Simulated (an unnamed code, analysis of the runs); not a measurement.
# Scatterers in a Ir chain started as a strip of triangles, part 3 of 5

Aim: how strongly do single defects scatter electrons in this chain?

unnamed code; DFT PBE, plane waves, PAW; relaxation of a chain's period (the session's first sound run).

So far. Step 3 (The wire at its relaxed period): At the computed energy nearest the Fermi level there are 7 spin-up and 9 spin-down channels, and the thermal average gives 7.98 G₀. Step 4 (Relaxing the junction): The largest force component on a free atom ends at 0.021 eV/Å, under the limit of 0.03. Os ends nearest to Ir at 2.31 Å, Ir at 2.33 Å, Ir at 2.38 Å, Ir at 2.42 Å and Ir at 3.40 Å; its sphere holds +0.25 μB. 4 atoms of the wire itself, hydrogen apart, moved by over 0.45 Å, up to 1.07 Å.

**5. Transmission between the leads, 18 atoms, defect one Ir replaced by Os**

This step: DFT PBE, plane waves, PAW; transmission of a junction in a chain (unnamed code).

The cell is now read as a scatterer between two semi-infinite leads, named by two sites one period apart. The scattering states in its self-consistent potential are matched to the leads' states at each energy. One point across is taken, as for a wire in vacuum.

input.yaml

```yaml
crystal:
  lattice:
    - [9.0, 0.0, 0.0]
    - [0.0, 7.5, 0.0]
    - [0.0, 0.0, 21.9395190762]
  atoms:
    - { symbol: Ir, position: [0.375548242, 0.5, -1.0e-10], spin: 0.5 }
    - { symbol: Ir, position: [0.624451758, 0.5, 0.0555555559], spin: 0.5 }
    - { symbol: Ir, position: [0.375548242, 0.5, 0.1111111109], spin: 0.5 }
    - { symbol: Ir, position: [0.624451758, 0.5, 0.1666666669], spin: 0.5 }
    - { symbol: Ir, position: [0.375548242, 0.5, 0.2222222219], spin: 0.5 }
    - { symbol: Ir, position: [0.624451758, 0.5, 0.2777777779], spin: 0.5 }
    - { symbol: Ir, position: [0.3820847272, 0.5, 0.3366427387], spin: 0.24 }
    - { symbol: Ir, position: [0.7384569437, 0.5, 0.3758366929], spin: 0.13 }
    - { symbol: Os, position: [0.5083238885, 0.5, 0.4295051137], spin: 0.25 }
    - { symbol: Ir, position: [0.7189265192, 0.5, 0.4982811417], spin: 0.13 }
    - { symbol: Ir, position: [0.3512535417, 0.5, 0.5125534295], spin: 0.45 }
    - { symbol: Ir, position: [0.5548629325, 0.5, 0.5834491586], spin: 0.49 }
    - { symbol: Ir, position: [0.375548242, 0.5, 0.6666666669], spin: 0.5 }
    - { symbol: Ir, position: [0.624451758, 0.5, 0.7222222219], spin: 0.5 }
    - { symbol: Ir, position: [0.375548242, 0.5, 0.7777777779], spin: 0.5 }
    - { symbol: Ir, position: [0.624451758, 0.5, 0.8333333329], spin: 0.5 }
    - { symbol: Ir, position: [0.375548242, 0.5, 0.8888888889], spin: 0.5 }
    - { symbol: Ir, position: [0.624451758, 0.5, 0.9444444444], spin: 0.5 }
magnetization:
  spin_polarized: true
kpoints:
  mp_grid: { grid: [1, 1, 6] }
scf:
  occupations: { method: fermi_dirac, width: 0.05 }
hamiltonian:
  xc: pbe
output:
  transmission:
    e_range: [-2, 2]
    de: 0.035
    kmesh: [1, 1]
    reduced_basis: true
    leads: [[16, 0]]
  dos: { projected: true, e_range: [-4, 3] }
  write_potential: true
  write_density: true
  volumetric_format: npy
  elf: true
```

Launch:

```
> dft run input.yaml --threads 4 --pin off --max-ram 8192MiB --backend cpu --events-out ev --progress --plain --runs-dir out
```

Numbers of over 12 decimals in the logs are rounded to 6 here.

Log:

```text
[...]
Crystal: 18 atoms, lattice volume = 1480.918 Å³
Basis set: ecut = 420 eV, 29011 PW (Γ)
Bands: 188, of which v1, the nominal top of the filled ones, is band 153 counted from 1 (152 counted from 0)
Symmetry: 2 space group operations
[...]
k-points: 4 of 6 (time reversal used)
[...]
Starting moments: Σ|m| = 7.69 μB on 18 of 18 sites
[...]
SCF iter   1: F=—  HF=-214228.101558 eV  |F-HF|=—  |Δ(HF+E_count)|=         —  Δρ=1.44e-2 (↑1.44e-2 ↓1.39e-2)  dr2=2.23e1  dr2_m=3.25e-1  M=7.350 μB ∫|m|=7.409 μB  β_m=0.30  ethr=3.10e-3  ⟨swp⟩=6.5  Hψ=5455  notcnv=0  defer=41
[...]
SCF iter  17: F=-214231.837695 eV  HF=-214231.837695 eV  |F-HF|=2.99e-8  |Δ(HF+E_count)|=   1.38e-8  Δρ=1.08e-6 (↑5.71e-7 ↓1.08e-6)  dr2=4.00e-8  dr2_m=6.17e-9  M=12.981 μB ∫|m|=13.184 μB  ethr=3.28e-11  ⟨swp⟩=14.9  Hψ=5676  notcnv=0
SCF 1 converged in 17 iterations: F = -214231.837695 eV  dr2 = 4.00e-8
[...]
transmission: 54 of 324 steps passed
transmission: 81 of 324 steps passed
[...]
transmission: 324 of 324 steps passed
WARN: The output density's exchange-correlation potential varies sharply where the density is thin. Do not read a vacuum level from v_tot or v_xc, or from such a field of the output density. On a cell that repeats whose density bears no net charge and no dipole along the vacuum's axis use v_es (v_loc + v_h of the components); under efield.dipole_correction with no amplitude use v_es + v_field, which holds any externa [...]
SCF converged after 17 iterations
Magnetization: 12.9810 μB (158.9905 up, 146.0095 down)
Absolute magnetization: 13.1883 μB (∫|ρ↑−ρ↓|, with the PAW one-centre terms)
[...]
Per-site moments (μB) at R_I (Å): [(0.608217, 1.005561), (0.655101, 1.005561), (0.760304, 1.005561), (0.705251, 1.005561), (0.608308, 1.005561), (0.422197, 0.983200), (0.244506, 0.962254), (0.129558, 0.982778), (0.250241, 0.951274), (0.132159, 0.982385), (0.450112, 0.951274), (0.497334, 0.982385), (0.571858, 1.005166), (0.858322, 1.005561), (0.656317, 1.005561), (0.727472, 1.005561), (0.670235, 1.005561), (0.557914, 1.005561)]
Free energy (F): -214231.837695 eV
[...]
Internal energy: -214231.484067 eV  (E = F + TS)
E sigma→0 (E₀):  -214231.660881 eV
Entropy (-TS):   -0.353628 eV (-19.646 meV/atom)
Fermi energy:    -0.049216 eV
[...]
--- Band table (eV; the first three rows and the last of 8) ---
  k-point 0 ↑: bands = [... 149 lower, -0.4736, -0.4420, -0.4161, -0.4103, -0.3043, -0.2825, -0.2508, -0.1489, ... 31 higher]
  k-point 1 ↑: bands = [... 149 lower, -0.4725, -0.4338, -0.4264, -0.4041, -0.3591, -0.2798, -0.2455, -0.1888, ... 31 higher]
  k-point 2 ↑: bands = [... 149 lower, -0.5005, -0.4584, -0.4235, -0.3945, -0.3754, -0.2779, -0.2578, -0.2457, ... 31 higher]
  k-point 3 ↓: bands = [... 149 lower, 0.0456, 0.0970, 0.1077, 0.2023, 0.2079, 0.2773, 0.3059, 0.3623, ... 31 higher]
--- Transmission ---
  basis      : 595 plane waves across, 27 finite elements along
  points     : 1, standing for a mesh of 1 x 1
[...]
crystal 0  : Ir2, at the sites [16, 0], period 2.4377 Å, over 14.63 Å; its Hamiltonian steps by up to 48.0 meV: too much for a lead, lay more layers or, if its atoms are ordered, name the step of that order
[...]
filled         : 10.5 meV under the level at which it is neutral
    channels       : 7.000000e0 up, 9.000000e0 down
[...]
junction   : crystal 0 to crystal 0, -0.61 to 18.89 Å
    transmission   : 1.856544e0 up, 2.239325e0 down
    error estimate : 5.970805e-4 up, 8.599060e-4 down from the reduction of the transverse basis, at the most 4.408614e-3 at 0.030000 eV
    conductance    : 2.2770e14 S/m² at 300 K (2.2755e14 on every other energy)
    error estimate : 0.1 % from the energy spacing and 0.2 % from band edges of the leads and from resonances (wavevectors taken as independent; lower de), 0.1 % from the reduction of the transverse basis, 22.7 % from the steps of its leads' Hamiltonians or their offsets (lay more layers), 0.1 % from the distance to neutral
    resistance     : 3.2632e-3 Ω µm² beyond half of each lead's own
```

Elapsed: 3.4 min, on 4 threads of Intel Xeon 6975P-C (Granite Rapids), shared host; peak memory 5.9 GiB; 11 min of CPU time.

This step gave:

```
energy at zero smearing                                       : -214231.6609 eV
total moment                                                  : 12.98 μB
absolute moment                                               : 13.19 μB
transmission at the energy nearest the Fermi level, spin up   : 1.857
transmission at the energy nearest the Fermi level, spin down : 2.239
step of the lead's Hamiltonian                                : 48 meV
conductance of the junction                                   : 1.984 G₀
```

Transmission against energy, zero at the Fermi level:

```csv
energy (eV),spin up,spin down
-2.000,2.08,1.71
-1.790,1.79,1.88
-1.615,1.82,1.99
-1.405,1.67,1.56
-1.195,1.80,1.67
-0.985,1.88,1.66
-0.810,1.70,1.62
-0.600,2.42,2.15
-0.565,1.90,2.36
-0.495,2.10,2.23
-0.390,1.68,1.89
-0.250,1.90,2.69
-0.215,1.97,2.26
-0.005,1.86,2.24
0.205,1.68,2.00
0.415,1.04,2.31
0.450,1.97,2.26
0.590,1.31,2.21
0.730,1.94,1.77
0.800,1.44,1.74
1.010,1.92,1.89
1.185,1.60,2.01
1.395,1.28,1.86
1.605,1.04,1.36
1.815,1.02,1.17
```

The open channels of the lead by energy, zero at the Fermi level:

```csv
energy (eV),spin up,spin down
-2.000,5,4
-1.790,5,5
-1.615,7,5
-1.405,7,5
-1.195,8,5
-0.985,8,7
-0.810,7,7
-0.600,8,8
-0.390,7,7
-0.215,7,8
-0.005,7,9
0.205,5,7
0.415,3,7
0.590,5,7
0.800,4,5
1.010,4,5
1.185,4,4
1.395,3,4
1.605,3,3
1.815,3,3
```

Projected DOS an atom over height of the atomic layer and energy from the Fermi level.  broadened by a Gaussian of 0.15 eV, since few k-points sample the long cell.

Values in states/eV, 12 rows by 16 columns, each cell a mean:
```
0.70 0.75 0.59 0.66 0.71 0.76 0.70 0.87 0.73 0.66 0.56 0.68 0.68 0.62 0.65 0.66
1.14 0.95 1.13 1.10 1.42 1.57 2.09 2.13 1.44 1.36 1.20 1.22 1.15 1.00 1.10 0.97
1.81 2.02 1.93 1.79 1.58 1.34 1.62 1.71 1.66 1.83 2.15 2.03 2.00 1.92 1.89 1.91
2.31 2.35 2.52 2.77 2.24 1.88 1.55 1.54 2.00 2.26 2.74 2.57 2.45 2.37 2.38 2.56
3.09 2.61 2.70 2.95 2.30 2.49 1.47 1.64 2.34 2.48 2.98 3.08 2.89 2.99 3.07 2.91
2.56 2.36 2.33 2.29 1.91 3.07 2.18 1.74 2.04 1.94 2.65 2.40 2.22 2.30 2.29 2.42
1.53 1.65 1.50 1.64 1.45 1.92 1.85 1.15 1.49 1.76 1.65 1.32 1.56 1.60 1.55 1.58
0.94 1.20 1.35 1.12 1.30 1.64 1.70 1.48 1.60 1.67 1.56 1.15 1.04 1.15 1.27 1.09
1.05 1.12 1.09 1.01 1.64 2.03 1.65 1.80 1.96 1.50 1.31 1.10 0.92 1.06 1.01 0.96
1.26 1.16 1.18 1.40 1.55 1.18 0.81 0.95 1.46 1.42 1.28 1.32 1.28 1.19 1.07 1.20
1.48 1.67 1.66 1.51 1.43 1.10 1.17 1.17 1.36 1.62 1.55 1.66 1.72 1.59 1.66 1.59
1.27 1.30 1.25 1.08 1.50 1.33 2.03 2.12 1.11 0.99 1.04 1.04 1.24 1.32 1.38 1.18
```
Columns: height of the atomic layer (Å) from 1.22 to 21.9 (not evenly spaced); rows upwards: energy from the Fermi level (eV) from -3.98 to 1.47.

Site moment by atom:

```csv
atom,site moment (μB)
Ir1,0.608
Ir2,0.655
Ir3,0.760
Ir4,0.705
Ir5,0.608
Ir6,0.422
Ir7,0.245
Ir8,0.130
Os9,0.250
Ir10,0.132
Ir11,0.450
Ir12,0.497
Ir13,0.572
Ir14,0.858
Ir15,0.656
Ir16,0.727
Ir17,0.670
Ir18,0.558
```

Spin density in the ca plane at fractional y = 0.500, with atoms of Ir and Os within 0.2 Å of it.

Values in e/Å³, 13 rows by 16 columns, each cell a mean:
```
0.00 0.00 0.00 0.00 0.00 0.00 0.00 0.00 0.00 0.00 0.00 0.00 0.00 0.00 0.00 0.00
0.00 0.00 0.00 0.00 0.00 0.00 0.00 0.00 0.00 0.00 0.01 0.00 0.00 0.00 0.00 0.00
0.02 0.01 0.02 0.02 0.01 0.00 0.01 0.04 0.01 0.01 0.03 0.00 0.00 0.00 0.02 0.01
0.10 0.03 0.08 0.08 0.03 0.05 0.01 0.05 0.03 0.02 0.04 0.00 0.01 0.01 0.07 0.07
0.17 0.06 0.15 0.12 0.03 0.10 0.01 0.01 0.01 0.01 0.03 0.02 0.05 0.02 0.10 0.20
0.15 0.02 0.11 0.10 0.01 0.09 0.01 0.00 0.08 0.03 0.00 0.07 0.10 0.01 0.08 0.13
0.01 0.04 0.01 0.01 0.02 0.00 0.03 0.01 0.08 0.04 0.00 0.04 0.05 0.02 0.01 0.01
0.03 0.21 0.09 0.09 0.14 0.01 0.08 0.02 0.04 0.01 0.08 0.02 0.00 0.11 0.09 0.04
0.04 0.18 0.08 0.07 0.14 0.02 0.06 0.03 0.00 0.02 0.11 0.03 0.00 0.09 0.09 0.04
0.02 0.07 0.03 0.01 0.06 0.01 0.02 0.02 0.00 0.02 0.06 0.01 0.00 0.05 0.03 0.03
0.01 0.01 0.01 0.00 0.01 0.00 0.00 0.00 0.00 0.01 0.01 0.00 0.00 0.01 0.01 0.01
0.00 0.00 0.00 0.00 0.00 0.00 0.00 0.00 0.00 0.00 0.00 0.00 0.00 0.00 0.00 0.00
0.00 0.00 0.00 0.00 0.00 0.00 0.00 0.00 0.00 0.00 0.00 0.00 0.00 0.00 0.00 0.00
```
Columns run along c (16.0 Å, from fractional 0.04 to 0.77 of the cell), rows up along a (9.0 Å). Atoms in or near the plane, at fractional coordinates: Ir at (0.06, 0.62), Ir at (0.11, 0.38), Ir at (0.17, 0.62), Ir at (0.22, 0.38), Ir at (0.28, 0.62), Ir at (0.34, 0.38), Ir at (0.38, 0.74), Os at (0.43, 0.51), Ir at (0.50, 0.72), Ir at (0.51, 0.35), Ir at (0.58, 0.55), Ir at (0.67, 0.38), Ir at (0.72, 0.62).

Electrostatic potential energy in the ca plane at fractional y = 0.500, with atoms of Ir and Os within 0.2 Å of it. With pseudopotentials it is smooth inside the atoms' cores, unlike the true potential.

Ten even steps from '0' (-73 eV) to '9' (5 eV), each cell a mean:
```
99999999999999999999999999999999999999999999
99999999999999999999999999999999999999999999
99999999999999999999999999999999999999999999
99999999999999999997678999988899999999999999
99999999999999999974225898744689999999999999
98999998899999889851003787410268999999999889
65689976578987567851003787200158999999987567
21268841137873114774225887410268888999963114
00047720015851002688777888754677435799851002
10158730026862003799986556888874101589851003
43478863358885336899973223689973000489975346
87888887788888778888862112689985102588888778
88865678886568887545773213688787546776568887
78631147862125885102576446763358888852126874
68510027740004773000488888730026999730004862
68620037841014884101589999620016899841015873
89853368974347897545799999741137999874347886
99987889998789999888999999875578999988789998
99999999999999999999999999998899999999999999
99999999999999999999999999999999999999999999
99999999999999999999999999999999999999999999
99999999999999999999999999999999999999999999
99999999999999999999999999999999999999999999
99999999999999999999999999999999999999999999
```
Columns run along c (16.0 Å, from fractional 0.04 to 0.77 of the cell; values clipped at the 3rd and 97th percentile), rows up along a (9.0 Å). Atoms in or near the plane, at fractional coordinates: Ir at (0.06, 0.62), Ir at (0.11, 0.38), Ir at (0.17, 0.62), Ir at (0.22, 0.38), Ir at (0.28, 0.62), Ir at (0.34, 0.38), Ir at (0.38, 0.74), Os at (0.43, 0.51), Ir at (0.50, 0.72), Ir at (0.51, 0.35), Ir at (0.58, 0.55), Ir at (0.67, 0.38), Ir at (0.72, 0.62).

Valence density in the ca plane at fractional y = 0.500, with atoms of Ir and Os within 0.2 Å of it. It is the smooth field of the valence electrons, not physical close to the nuclei.

Ten even steps from '0' (0.0 e/Å³) to '9' (9.0 e/Å³), each cell a mean:
```
00000000000000000000000000000000000000000000
00000000000000000000000000000000000000000000
00000000000000000000000000000000000000000000
00000000000000000000110000000000000000000000
00000000000000000003552000123100000000000000
00000000000000000016994100378510000000000000
11100001110000110026994101499720000000001110
57510026741013662113552000378510000000014762
89830159962026995100111000122111232000027994
79720148951015884000001221000002786200016983
34210013420002431000003674100003897200002431
01000000100000000000015885100002685100000100
00012110001210000222113774100001221011210001
10147620015751002675201221113320000025751002
10279941038983003898300000148851000038972015
10159831027972002786200000159961000037962014
00023310012421000232000000036741000012420001
00000000000000000000000000001210000000000000
00000000000000000000000000000000000000000000
00000000000000000000000000000000000000000000
00000000000000000000000000000000000000000000
00000000000000000000000000000000000000000000
00000000000000000000000000000000000000000000
00000000000000000000000000000000000000000000
```
Columns run along c (16.0 Å, from fractional 0.04 to 0.77 of the cell), rows up along a (9.0 Å). Atoms in or near the plane, at fractional coordinates: Ir at (0.06, 0.62), Ir at (0.11, 0.38), Ir at (0.17, 0.62), Ir at (0.22, 0.38), Ir at (0.28, 0.62), Ir at (0.34, 0.38), Ir at (0.38, 0.74), Os at (0.43, 0.51), Ir at (0.50, 0.72), Ir at (0.51, 0.35), Ir at (0.58, 0.55), Ir at (0.67, 0.38), Ir at (0.72, 0.62).

By hand: the program gives 2.2770 × 10^14 S/m² over the cell's cross-section of 67.50 Å² = 6.750 × 10^-19 m², so one cell conducts 1.537 × 10^-4 S. Divided by G0 = 2e²/h = 7.748 × 10^-5 S this is 1.98 G0, a resistance of 6.51 kΩ.

The conductance is 1.98 G₀, with 7 spin-up and 9 spin-down channels open in the lead. The lead's Hamiltonian steps by 48.0 meV, which the program calls too much for a lead. The largest term of the program's error estimate is 23 %.

**6. Landauer integrals, 18 atoms**

This step: Landauer integrals over the computed T(E), interpolated linearly between its energies (analysis of the runs above).

Conductance and thermopower are moments of T(E) over the thermal window; sliding the window along E stands for a gate that leaves T(E) rigid.

Numbers from this step:

| Quantity | Value |
| --- | --- |
| conductance at 300 K, interpolated from T(E) | 1.981 G₀ |
| thermopower at 300 K | 2.407 μV/K |
| Lorenz number over L0 | 1.019 |
| spin polarisation of the transmission | -7.980 % |

T(E) held rigid; rough near sharp steps of T(E). The conductance at 300 K by shift of the leads' level:

```csv
shift of the leads' level (eV),conductance at 300 K (G₀)
-1.6,1.86
-1.4,1.62
-1.2,1.69
-1.0,1.75
-0.8,1.71
-0.6,2.18
-0.4,1.86
-0.2,2.20
0.0,1.98
0.2,1.87
0.4,1.89
0.6,1.93
0.8,1.66
1.0,1.88
1.2,1.79
1.4,1.56
1.6,1.23
```

T(E) held rigid; rough near sharp steps of T(E). Thermopower at 300 K against shift of the leads' level:

shift of the leads' level (eV), thermopower at 300 K (μV/K) and a bar from the least value:
```
    -1.65        1.2 #################
    -1.55        6.8 #########################
    -1.40        1.3 #################
    -1.30        0.0 ###############
    -1.20       -5.5 ########
    -1.10        0.2 ################
    -0.95        2.8 ###################
    -0.85       -1.9 #############
    -0.75      -10.7 
    -0.65       -7.2 #####
    -0.50        7.1 #########################
    -0.40       -1.5 #############
    -0.30       -8.0 ####
    -0.15        4.0 #####################
    -0.05        3.6 ####################
     0.05       -0.7 ##############
     0.15        4.6 ######################
     0.30       -1.9 #############
     0.40       -1.0 ##############
     0.50        1.1 #################
     0.65        1.2 #################
     0.75       10.4 ##############################
     0.85       -0.4 ###############
     0.95       -6.6 ######
     1.10        2.8 ###################
     1.20        3.1 ####################
     1.30        5.0 ######################
     1.40        7.2 ##########################
     1.55        9.5 #############################
     1.65        5.5 #######################
```

The two levels move by half the bias each and T(E) is held rigid. Current from the zero-bias T(E) against bias:

```csv
bias (V),current from the zero-bias T(E) (μA)
0.000,0
0.100,15.4
0.200,31.0
0.300,46.9
0.400,62.7
0.500,78.5
0.600,94.2
0.700,110
0.800,124
0.900,139
1.000,155
1.100,171
1.200,186
1.300,202
1.400,218
1.500,232
1.600,245
1.700,258
1.800,271
1.900,285
2.000,299
```

By hand, Mott's formula: S = −(π²k²T/3e) d ln T/dE, and π²k²T/3e = 7.33 μV/K × eV at 300 K. The computed T is 4.09 at -0.075 eV and 4.16 at +0.065 eV (both spins added), so d ln T/dE ≈ 0.127 per eV and S ≈ -0.930 μV/K, against 2.41 from the integrals. The signs differ: ln T is not straight over the thermal window, so the sign is not firm.

The thermopower is 2.41 μV/K. The Lorenz ratio is 1.02, where the Wiedemann-Franz law gives 1. Moving the level by up to 0.1 eV either way gives -0.71 to 5.6 μV/K.

(Part 3 of 5 ends here.)

[Logs are printed without paths, hosts, clocks, repeated set-up lines and the standing remarks that a program may print on its own settings, such as how far it seeks lower states.]

[Hosts, paths, dates, database ids (printed as entryN), source tags and the programs' standing remarks are cut or masked in the printed files.]
